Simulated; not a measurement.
**Al(111) with 4 layers of random Al-Au, 2x2: scattering by chemical disorder**

Aim: the residual resistivity of a random alloy, from Al(111) with 4 layers of random Al-Au, 2x2 and longer regions.

Calculated with an electronic-structure code; plane-wave DFT, PBE, PAW files; ballistic transport by layer matching (Landauer), zero bias; PAW set soft_1.

### 1. The starting structure

The cell holds 40 atoms: 36 Al and 4 Au. Its edges and angles: a = 5.725 Å, b = 5.725 Å, c = 23.429 Å, α = 93.5°, β = 86.5°, γ = 120.0°. It derives from Al. Regions: lead, 24 atoms (24 Al); scattering region, 16 atoms (4 Au and 12 Al). The structure is stacked along c, and the current runs across the ab planes.

### 2. With 4 alloy layers

In 4 layers a share of 0.25 of the sites is given to Au at random. The layers about the cell's end stay perfect and serve as the lead. Disorder leaves little or no symmetry, which makes such runs dear. Energies from -0.05 to 0.05 eV in steps of 0.05 eV are too few for the program's thermal sum, so it prints no conductance; for a metal the transmission near the Fermi level serves, at a fraction of the cost.

The input, input.yaml:

```yaml
crystal:
  lattice:
    - [5.7246940741, 0.0, 0.0]
    - [-2.862347037, 4.957730497, 0.0]
    - [1.4311735185, -0.8262884162, 23.3709656917]
  atoms:
    - { symbol: Al, position: [0.9916666667, 0.0083333333, 0.05] }
    - { symbol: Al, position: [0.9916666667, 0.5083333333, 0.05] }
    - { symbol: Al, position: [0.4916666667, 0.0083333333, 0.05] }
    - { symbol: Al, position: [0.4916666667, 0.5083333333, 0.05] }
    - { symbol: Al, position: [0.1416666667, 0.3583333333, 0.15] }
    - { symbol: Al, position: [0.1416666667, 0.8583333333, 0.15] }
    - { symbol: Al, position: [0.6416666667, 0.3583333333, 0.15] }
    - { symbol: Al, position: [0.6416666667, 0.8583333333, 0.15] }
    - { symbol: Al, position: [0.2916666667, 0.2083333333, 0.25] }
    - { symbol: Al, position: [0.2916666667, 0.7083333333, 0.25] }
    - { symbol: Al, position: [0.7916666667, 0.2083333333, 0.25] }
    - { symbol: Al, position: [0.7916666667, 0.7083333333, 0.25] }
    - { symbol: Au, position: [0.9416666667, 0.0583333333, 0.35] }
    - { symbol: Al, position: [0.9416666667, 0.5583333333, 0.35] }
    - { symbol: Al, position: [0.4416666667, 0.0583333333, 0.35] }
    - { symbol: Al, position: [0.4416666667, 0.5583333333, 0.35] }
    - { symbol: Al, position: [0.0916666667, 0.4083333333, 0.45] }
    - { symbol: Al, position: [0.0916666667, 0.9083333333, 0.45] }
    - { symbol: Au, position: [0.5916666667, 0.4083333333, 0.45] }
    - { symbol: Al, position: [0.5916666667, 0.9083333333, 0.45] }
    - { symbol: Al, position: [0.2416666667, 0.2583333333, 0.55] }
    - { symbol: Al, position: [0.2416666667, 0.7583333333, 0.55] }
    - { symbol: Al, position: [0.7416666667, 0.2583333333, 0.55] }
    - { symbol: Al, position: [0.7416666667, 0.7583333333, 0.55] }
    - { symbol: Au, position: [0.8916666667, 0.1083333333, 0.65] }
    - { symbol: Al, position: [0.8916666667, 0.6083333333, 0.65] }
    - { symbol: Al, position: [0.3916666667, 0.1083333333, 0.65] }
    - { symbol: Au, position: [0.3916666667, 0.6083333333, 0.65] }
    - { symbol: Al, position: [0.0416666667, 0.4583333333, 0.75] }
    - { symbol: Al, position: [0.0416666667, 0.9583333333, 0.75] }
    - { symbol: Al, position: [0.5416666667, 0.4583333333, 0.75] }
    - { symbol: Al, position: [0.5416666667, 0.9583333333, 0.75] }
    - { symbol: Al, position: [0.1916666667, 0.3083333333, 0.85] }
    - { symbol: Al, position: [0.1916666667, 0.8083333333, 0.85] }
    - { symbol: Al, position: [0.6916666667, 0.3083333333, 0.85] }
    - { symbol: Al, position: [0.6916666667, 0.8083333333, 0.85] }
    - { symbol: Al, position: [0.8416666667, 0.1583333333, 0.95] }
    - { symbol: Al, position: [0.8416666667, 0.6583333333, 0.95] }
    - { symbol: Al, position: [0.3416666667, 0.1583333333, 0.95] }
    - { symbol: Al, position: [0.3416666667, 0.6583333333, 0.95] }
kpoints:
  mp_grid: { grid: [5, 5, 1] }
hamiltonian:
  xc: pbe
  pseudopotentials: { kind: paw, paw: { folder: soft_1 } }
scf:
  occupations: { method: fermi_dirac, width: 0.1 }
output:
  transmission:
    leads: [[0, 4]]
    kmesh: [10, 10]
    e_range: [-0.05, 0.05]
    de: 0.05
  write_potential: true
  write_density: true
  volumetric_format: npy
```

Launch:

```bash
> dft run input.yaml --threads 4 --pin off --max-ram 15360MiB --backend cpu --events-out ev --progress --plain --runs-dir out
```

Numbers of over 12 decimals in the logs are rounded to 6 here.

Log:

```text
Engine: dft, aarch64-unknown-linux-gnu
Pseudopotentials: kind: paw
Pseudopotential: Al, paw, valence charge 3, recommended cutoff 420 eV (normal), soft_1/Al.paw
Pseudopotential: Au, paw, valence charge 19, recommended cutoff 420 eV (normal), soft_1/Au.paw
Functional definition: PBE
  parameter kappa = 0.804
  parameter beta = 0.066725
  exchange = pbe_x(kappa = kappa, mu = beta*pi^2/3)
  correlation = pbe_c(beta = beta)
Crystal: 40 atoms, lattice volume = 663.303 Å³
Basis set: ecut = 420 eV, 13043 PW (Γ)
Bands: 132, of which v1, the nominal top of the filled ones, is band 92 counted from 1 (91 counted from 0)
Symmetry: 2 space group operations
Space group: Cm (ITA 8), of the structure as read, at distance tolerance 8.7e-5 Å
k-points: 9 of 25 (time reversal used)
Non-local potential: Al, projectors of the file, l = 0: 2, l = 1: 2, l = 2: 1
Non-local potential: Au, projectors of the file, l = 0: 3, l = 1: 2, l = 2: 2, l = 3: 1
PAW form: soft (Blöchl's): semilocal exchange-correlation on the pseudo side does not see the compensation charge
PAW one-centre angular grid: Al, 110 points (default); XC on 64 Gauss nodes
PAW one-centre angular grid: Au, 590 points (default); XC on 64 Gauss nodes
Initial density: superposition of atomic densities (chi_scale 0.1, normalization cell, long waves of neutral atoms (reshape's long-wave potential 8.25 eV rms, cloud 2.57 Å wide))
Initial wavefunctions: pseudopotential atomic-orbital guess
Functional: x = pbe(κ = 0.804, μ = 0.219515), c = pbe(β = 0.066725)
SCF iter   1: F=—  HF=-72028.042628 eV  |F-HF|=—  |Δ(HF+E_count)|=         —  Δρ=2.23e-1  dr2=1.94e3  ethr=3.10e-3  ⟨swp⟩=7.3  Hψ=5529  notcnv=0  defer=11
preconditioner: auto → Kerker (q_TF=auto, 2.203 Å⁻¹)  [metal: Δε(μ)=0.024 eV  Ē_g=6.404 eV  σ=0.100 eV  W_gap=0.06  n_scr=106 (ndim 8)  ℏωp=17.8 eV  f_vac=0.000  D(μ)=20.79/eV (n_scr^D=144)]
SCF iter   2: F=—  HF=-71978.360604 eV  |F-HF|=—  |Δ(HF+E_count)|=    4.97e1  Δρ=9.74e-2  dr2=4.01e2  ethr=3.10e-3  ⟨swp⟩=4.4  Hψ=3103  notcnv=0  defer=40
SCF iter   3: F=—  HF=-71962.531434 eV  |F-HF|=—  |Δ(HF+E_count)|=    1.58e1  Δρ=3.54e-2  dr2=8.23e1  ethr=3.10e-3  ⟨swp⟩=3.9  Hψ=2950  notcnv=0  defer=57
SCF iter   4: F=—  HF=-71958.948560 eV  |F-HF|=—  |Δ(HF+E_count)|=    3.58e0  Δρ=1.85e-2  dr2=2.28e1  ethr=3.10e-3  ⟨swp⟩=3.4  Hψ=2035  notcnv=0  defer=85
SCF iter   5: F=—  HF=-71957.579378 eV  |F-HF|=—  |Δ(HF+E_count)|=    1.37e0  Δρ=7.55e-3  dr2=3.21e0  ethr=3.10e-3  ⟨swp⟩=3.0  Hψ=1746  notcnv=0  defer=87
SCF iter   6: F=—  HF=-71957.378113 eV  |F-HF|=—  |Δ(HF+E_count)|=   2.01e-1  Δρ=3.50e-3  dr2=7.48e-1  ethr=1.75e-3  ⟨swp⟩=2.6  Hψ=1381  notcnv=0  defer=79
SCF iter   7: F=—  HF=-71957.335268 eV  |F-HF|=—  |Δ(HF+E_count)|=   4.28e-2  Δρ=1.93e-3  dr2=2.12e-1  ethr=4.07e-4  ⟨swp⟩=1.0  Hψ=1136  notcnv=0  defer=79
SCF iter   8: F=—  HF=-71957.327277 eV  |F-HF|=—  |Δ(HF+E_count)|=   7.99e-3  Δρ=1.25e-3  dr2=1.02e-1  ethr=1.15e-4  ⟨swp⟩=1.2  Hψ=1200  notcnv=0  defer=77
SCF iter   9: F=—  HF=-71957.320603 eV  |F-HF|=—  |Δ(HF+E_count)|=   6.67e-3  Δρ=4.07e-4  dr2=1.10e-2  ethr=5.52e-5  ⟨swp⟩=1.0  Hψ=1140  notcnv=0  defer=77
SCF iter  10: F=—  HF=-71957.319956 eV  |F-HF|=—  |Δ(HF+E_count)|=   6.48e-4  Δρ=6.69e-5  dr2=9.48e-5  ethr=5.98e-6  ⟨swp⟩=1.3  Hψ=1271  notcnv=0  defer=77
SCF iter  11: F=—  HF=-71957.320063 eV  |F-HF|=—  |Δ(HF+E_count)|=   1.08e-4  Δρ=1.34e-5  dr2=5.08e-6  ethr=5.15e-8  ⟨swp⟩=2.4  Hψ=1719  notcnv=0  defer=77
SCF iter  12: F=—  HF=-71957.320063 eV  |F-HF|=—  |Δ(HF+E_count)|=   8.52e-7  Δρ=3.44e-6  dr2=4.13e-7  ethr=2.76e-9  ⟨swp⟩=2.0  Hψ=1611  notcnv=0  defer=77
SCF iter  13: F=-71957.320063 eV  HF=-71957.320063 eV  |F-HF|=1.78e-8  |Δ(HF+E_count)|=   3.70e-8  Δρ=9.92e-7  dr2=2.00e-8  ethr=5.43e-11  ⟨swp⟩=15.1  Hψ=5217  notcnv=0
SCF 1 converged in 13 iterations: F = -71957.320063 eV  dr2 = 2.00e-8
  greatest PAW one-centre occupation: 1.000 electrons in one spin orbital (limit 2), on the Au atom at site 18 (counted from 0), in its partial waves of l = 0
transmission: 92 of 899 steps passed
transmission: 180 of 899 steps passed
[...]
transmission: 899 of 899 steps passed
SCF converged after 13 iterations
Free energy (F): -71957.320063 eV
Harris-Foulkes:  -71957.320063 eV  (|F-HF|=1.78e-8)
Internal energy: -71956.811534 eV  (E = F + TS)
E sigma→0 (E₀):  -71957.065798 eV
Entropy (-TS):   -0.508529 eV (-12.713 meV/atom)
Fermi energy:    9.407152 eV
--- Per-component energies (eV) ---
  E_band       = -1240.444035
  E_kinetic    = 3116.575427
  E_local      = -28471.956967  (includes V_loc(G=0)·N_el)
  E_nonlocal   = 739.191828
  E_hartree    = 13588.408688
  E_xc         = -2220.700351
  E_vxc        = -2100.109119  (∫ρ·V_xc dr)
  E_paw        = -55817.715268  (= ΣΔE_a)
  E_vpaw       = -1700.965615  (= ΣTr[D̂ρ^β])
  E_aug_tail   = 0.006657  (compensation charges beyond the density's cutoff)
  E_ewald      = -2890.621548
  E_smearing   = -0.508529  (= −TS)
  E_closure    = 0.000000  (closes the sum)
  Σ components = -71957.320063   (vs F -71957.320063, Δ=0.00e0)
--- Band table (eV; the first three rows and the last of 9) ---
  k-point 0: bands = [... 88 lower, 7.9857, 8.2366, 8.2693, 8.4017, 8.4566, 8.4710, 8.5752, 8.9834, ... 36 higher]
  k-point 1: bands = [... 88 lower, 8.3918, 8.5646, 8.6731, 8.6953, 8.7967, 8.8608, 8.9843, 9.2893, ... 36 higher]
  k-point 2: bands = [... 88 lower, 9.3871, 9.4572, 9.4686, 9.6456, 9.6670, 9.7549, 9.8162, 9.9582, ... 36 higher]
  k-point 8: bands = [... 88 lower, 9.3641, 9.3704, 9.5350, 9.5726, 9.6583, 9.7659, 9.7986, 9.8352, ... 36 higher]
--- Transmission ---
  basis      : 253 plane waves across, 29 finite elements along
  points     : 31, standing for a mesh of 10 x 10
  energies   : 3 from -0.050000 to 0.050000 eV about the Fermi level, 0.050000 eV apart; the leads are filled to 0.000000 eV, and channels, transmission and decay are at 0.000000 eV
  crystal 0  : Al4, at the sites [0, 4], period 2.3371 Å, over 14.02 Å; its Hamiltonian steps by up to 26.4 meV: too much for a lead, lay more layers or, if its atoms are ordered, name the step of that order
    offset         : up to 0.0000 Å between an atom of the period and one for which it stands
    channels       : 5.410000e0 a spin
    conductance    : none, the energies end too early or step too widely for 300 K: set another output.transmission.e_range or a lower de, or, where they end at an eighth of basis.ecutwfc, a higher one
  junction   : crystal 0 to crystal 0, 0.70 to 21.73 Å
    transmission   : 3.079007e0 a spin
    conductance    : none, the energies end too early or step too widely for 300 K: set another output.transmission.e_range or a lower de, or, where they end at an eighth of basis.ecutwfc, a higher one
```

It took 3 min on 4 threads of Arm Neoverse V2, shared host; peak memory 2.1 GiB; 11 min of CPU time.

Numbers from this step:

| Item | Value |
| --- | --- |
| free energy | -71957.3201 eV |
| energy at zero smearing | -71957.0658 eV |
| Fermi energy | 9.407 eV |
| cell area | 28.38 Å² |
| transmission per spin nearest the Fermi level | 3.079 |
| open channels per spin nearest the Fermi level | 5.41 |
| step of the lead's potential | 26.4 meV |

Per spin. Transmission, zone mean against energy, zero at the Fermi level:

```
energy (eV)  transmission, zone mean
    -0.0500                     2.99
     0.0000                     3.08
     0.0500                     3.15
```

Per spin. The open channels, zone mean, lead by energy, zero at the Fermi level:

```
energy (eV)  open channels, zone mean, lead
    -0.0500                            5.23
     0.0000                            5.41
     0.0500                            5.59
```

Transmission over k1 and k2. At 0.0000 eV from the Fermi level.

Values, 10 rows by 10 columns:
```
2.84 3.45 3.35 2.83 2.99 3.39 2.68 2.85 2.85 2.74
2.88 3.35 1.88 3.65 3.78 2.75 3.33 2.68 2.86 2.85
2.68 2.83 3.65 3.76 3.63 3.66 3.61 2.93 2.68 2.85
2.73 2.99 3.78 3.63 3.41 3.42 3.35 3.61 3.33 2.68
1.63 3.39 2.75 3.66 3.42 3.62 3.42 3.66 2.75 3.39
2.73 2.68 3.33 3.61 3.35 3.42 3.41 3.63 3.78 2.99
2.68 2.85 2.68 2.93 3.61 3.66 3.63 3.76 3.65 2.83
2.88 2.85 2.86 2.68 3.33 2.75 3.78 3.65 1.88 3.35
2.84 2.74 2.85 2.85 2.68 3.39 2.99 2.83 3.35 3.45
1.92 2.84 2.88 2.68 2.73 1.63 2.73 2.68 2.88 2.84
```
Columns: k1 (b1) from -0.5 to 0.4; rows upwards: k2 (b2) from -0.5 to 0.4.

Open channels over k1 and k2. At 0.0000 eV from the Fermi level.

Values, 10 rows by 10 columns:
```
5.00 6.00 6.00 5.00 6.00 6.00 5.00 3.00 4.00 3.00
4.00 6.00 5.00 7.00 7.00 5.00 6.00 4.00 4.00 4.00
4.00 5.00 7.00 7.00 7.00 7.00 7.00 5.00 4.00 3.00
5.00 6.00 7.00 7.00 6.00 6.00 7.00 7.00 6.00 5.00
4.00 6.00 5.00 7.00 6.00 7.00 6.00 7.00 5.00 6.00
5.00 5.00 6.00 7.00 7.00 6.00 6.00 7.00 7.00 6.00
4.00 3.00 4.00 5.00 7.00 7.00 7.00 7.00 7.00 5.00
4.00 4.00 4.00 4.00 6.00 5.00 7.00 7.00 5.00 6.00
5.00 3.00 4.00 3.00 5.00 6.00 6.00 5.00 6.00 6.00
4.00 5.00 4.00 4.00 5.00 4.00 5.00 4.00 4.00 5.00
```
Columns: k1 (b1) from -0.5 to 0.4; rows upwards: k2 (b2) from -0.5 to 0.4.

Over the solved energies the transmission per spin lies between 2.99 and 3.15, out of 5.41 channels of the lead on average (up to 5.59). The log calls the step of a lead's potential too much.

### 3. With 8 alloy layers

In 8 layers a share of 0.25 of the sites is given to Au at random. A fresh draw is used; the growth of the resistance with length is what counts.

System of this step: Al(111) with 8 layers of random Al-Au, 2x2. The cell holds 56 atoms: 48 Al and 8 Au. Cell: a = 5.725 Å, b = 5.725 Å, c = 32.761 Å, α = 87.5°, β = 92.5°, γ = 120.0°. It derives from Al. Regions: lead, 24 atoms (24 Al); scattering region, 32 atoms (24 Al and 8 Au). The structure is stacked along c, and the current runs across the ab planes.

The input, input.yaml:

```yaml
crystal:
  lattice:
    - [5.7246940741, 0.0, 0.0]
    - [-2.862347037, 4.957730497, 0.0]
    - [-1.4311735185, 0.8262884162, 32.7193519684]
  atoms:
    - { symbol: Al, position: [0.005952381, 0.994047619, 0.0357142857] }
    - { symbol: Al, position: [0.005952381, 0.494047619, 0.0357142857] }
    - { symbol: Al, position: [0.505952381, 0.994047619, 0.0357142857] }
    - { symbol: Al, position: [0.505952381, 0.494047619, 0.0357142857] }
    - { symbol: Al, position: [0.1845238095, 0.3154761905, 0.1071428571] }
    - { symbol: Al, position: [0.1845238095, 0.8154761905, 0.1071428571] }
    - { symbol: Al, position: [0.6845238095, 0.3154761905, 0.1071428571] }
    - { symbol: Al, position: [0.6845238095, 0.8154761905, 0.1071428571] }
    - { symbol: Al, position: [0.3630952381, 0.1369047619, 0.1785714286] }
    - { symbol: Al, position: [0.3630952381, 0.6369047619, 0.1785714286] }
    - { symbol: Al, position: [0.8630952381, 0.1369047619, 0.1785714286] }
    - { symbol: Al, position: [0.8630952381, 0.6369047619, 0.1785714286] }
    - { symbol: Al, position: [0.0416666667, 0.9583333333, 0.25] }
    - { symbol: Al, position: [0.0416666667, 0.4583333333, 0.25] }
    - { symbol: Al, position: [0.5416666667, 0.9583333333, 0.25] }
    - { symbol: Al, position: [0.5416666667, 0.4583333333, 0.25] }
    - { symbol: Al, position: [0.2202380952, 0.2797619048, 0.3214285714] }
    - { symbol: Al, position: [0.2202380952, 0.7797619048, 0.3214285714] }
    - { symbol: Al, position: [0.7202380952, 0.2797619048, 0.3214285714] }
    - { symbol: Al, position: [0.7202380952, 0.7797619048, 0.3214285714] }
    - { symbol: Al, position: [0.3988095238, 0.1011904762, 0.3928571429] }
    - { symbol: Au, position: [0.3988095238, 0.6011904762, 0.3928571429] }
    - { symbol: Al, position: [0.8988095238, 0.1011904762, 0.3928571429] }
    - { symbol: Al, position: [0.8988095238, 0.6011904762, 0.3928571429] }
    - { symbol: Au, position: [0.0773809524, 0.9226190476, 0.4642857143] }
    - { symbol: Al, position: [0.0773809524, 0.4226190476, 0.4642857143] }
    - { symbol: Al, position: [0.5773809524, 0.9226190476, 0.4642857143] }
    - { symbol: Au, position: [0.5773809524, 0.4226190476, 0.4642857143] }
    - { symbol: Au, position: [0.255952381, 0.244047619, 0.5357142857] }
    - { symbol: Al, position: [0.255952381, 0.744047619, 0.5357142857] }
    - { symbol: Al, position: [0.755952381, 0.244047619, 0.5357142857] }
    - { symbol: Al, position: [0.755952381, 0.744047619, 0.5357142857] }
    - { symbol: Al, position: [0.4345238095, 0.0654761905, 0.6071428571] }
    - { symbol: Al, position: [0.4345238095, 0.5654761905, 0.6071428571] }
    - { symbol: Al, position: [0.9345238095, 0.0654761905, 0.6071428571] }
    - { symbol: Al, position: [0.9345238095, 0.5654761905, 0.6071428571] }
    - { symbol: Al, position: [0.1130952381, 0.8869047619, 0.6785714286] }
    - { symbol: Au, position: [0.1130952381, 0.3869047619, 0.6785714286] }
    - { symbol: Al, position: [0.6130952381, 0.8869047619, 0.6785714286] }
    - { symbol: Al, position: [0.6130952381, 0.3869047619, 0.6785714286] }
    - { symbol: Au, position: [0.2916666667, 0.2083333333, 0.75] }
    - { symbol: Al, position: [0.2916666667, 0.7083333333, 0.75] }
    - { symbol: Au, position: [0.7916666667, 0.2083333333, 0.75] }
    - { symbol: Au, position: [0.7916666667, 0.7083333333, 0.75] }
    - { symbol: Al, position: [0.4702380952, 0.0297619048, 0.8214285714] }
    - { symbol: Al, position: [0.4702380952, 0.5297619048, 0.8214285714] }
    - { symbol: Al, position: [0.9702380952, 0.0297619048, 0.8214285714] }
    - { symbol: Al, position: [0.9702380952, 0.5297619048, 0.8214285714] }
    - { symbol: Al, position: [0.1488095238, 0.8511904762, 0.8928571429] }
    - { symbol: Al, position: [0.1488095238, 0.3511904762, 0.8928571429] }
    - { symbol: Al, position: [0.6488095238, 0.8511904762, 0.8928571429] }
    - { symbol: Al, position: [0.6488095238, 0.3511904762, 0.8928571429] }
    - { symbol: Al, position: [0.3273809524, 0.1726190476, 0.9642857143] }
    - { symbol: Al, position: [0.3273809524, 0.6726190476, 0.9642857143] }
    - { symbol: Al, position: [0.8273809524, 0.1726190476, 0.9642857143] }
    - { symbol: Al, position: [0.8273809524, 0.6726190476, 0.9642857143] }
kpoints:
  mp_grid: { grid: [5, 5, 1] }
hamiltonian:
  xc: pbe
  pseudopotentials: { kind: paw, paw: { folder: soft_1 } }
scf:
  occupations: { method: fermi_dirac, width: 0.1 }
output:
  transmission:
    leads: [[0, 4]]
    kmesh: [10, 10]
    e_range: [-0.05, 0.05]
    de: 0.05
  write_potential: true
  write_density: true
  volumetric_format: npy
```

Log:

```text
[...]
Crystal: 56 atoms, lattice volume = 928.624 Å³
Basis set: ecut = 420 eV, 18271 PW (Γ)
Bands: 204, of which v1, the nominal top of the filled ones, is band 148 counted from 1 (147 counted from 0)
Symmetry: 1 space group operations
[...]
k-points: 13 of 25 (time reversal used)
[...]
SCF iter   1: F=—  HF=-131126.381225 eV  |F-HF|=—  |Δ(HF+E_count)|=         —  Δρ=2.30e-1  dr2=5.33e3  ethr=3.10e-3  ⟨swp⟩=7.2  Hψ=11872  notcnv=0  defer=15
[...]
SCF iter  14: F=-131013.974113 eV  HF=-131013.974113 eV  |F-HF|=2.99e-8  |Δ(HF+E_count)|=   2.90e-8  Δρ=8.50e-7  dr2=3.27e-8  ethr=3.38e-11  ⟨swp⟩=15.4  Hψ=11847  notcnv=0
SCF 1 converged in 14 iterations: F = -131013.974113 eV  dr2 = 3.27e-8
[...]
transmission: 214 of 2132 steps passed
transmission: 428 of 2132 steps passed
[...]
transmission: 2132 of 2132 steps passed
SCF converged after 14 iterations
Free energy (F): -131013.974113 eV
[...]
Internal energy: -131013.205615 eV  (E = F + TS)
E sigma→0 (E₀):  -131013.589864 eV
Entropy (-TS):   -0.768499 eV (-13.723 meV/atom)
Fermi energy:    10.022200 eV
[...]
--- Band table (eV; the first three rows and the last of 13) ---
  k-point 0: bands = [... 144 lower, 8.6304, 8.6493, 8.8540, 8.8826, 8.8990, 9.1849, 9.3711, 9.4229, ... 52 higher]
  k-point 1: bands = [... 144 lower, 8.9883, 9.1772, 9.2110, 9.3008, 9.4529, 9.6234, 9.7440, 9.7873, ... 52 higher]
  k-point 2: bands = [... 144 lower, 10.0378, 10.1056, 10.1810, 10.2287, 10.2706, 10.3109, 10.3605, 10.4222, ... 52 higher]
  k-point 12: bands = [... 144 lower, 9.6892, 9.7695, 9.9958, 10.0760, 10.1122, 10.1319, 10.2637, 10.2867, ... 52 higher]
--- Transmission ---
  basis      : 253 plane waves across, 41 finite elements along
  points     : 52, standing for a mesh of 10 x 10
[...]
channels       : 5.590000e0 a spin
[...]
junction   : crystal 0 to crystal 0, 3.04 to 33.42 Å
    transmission   : 2.491675e0 a spin
[...]
```

Wall time 8.1 min (4 threads); peak memory 4.3 GiB; 32 min of CPU time.

Numbers from this step:

```
free energy                                    : -131013.9741 eV
energy at zero smearing                        : -131013.5899 eV
Fermi energy                                   : 10.02 eV
transmission per spin nearest the Fermi level  : 2.492
open channels per spin nearest the Fermi level : 5.59
step of the lead's potential                   : 23.5 meV
```

Per spin. Transmission, zone mean against energy, zero at the Fermi level:

```
energy (eV)  transmission, zone mean
    -0.0500                     2.42
     0.0000                     2.49
     0.0500                     2.51
```

Over the solved energies the transmission per spin lies between 2.42 and 2.51, out of 5.49 channels of the lead on average (up to 5.59).

(Continued in part 2 of 2.)

[Logs are printed without paths, hosts, clocks, repeated set-up lines and the standing remarks that a program may print on its own settings, such as how far it seeks lower states.]

[Hosts, paths, dates, database ids (printed as entryN), source tags and the programs' standing remarks are cut or masked in the printed files.]
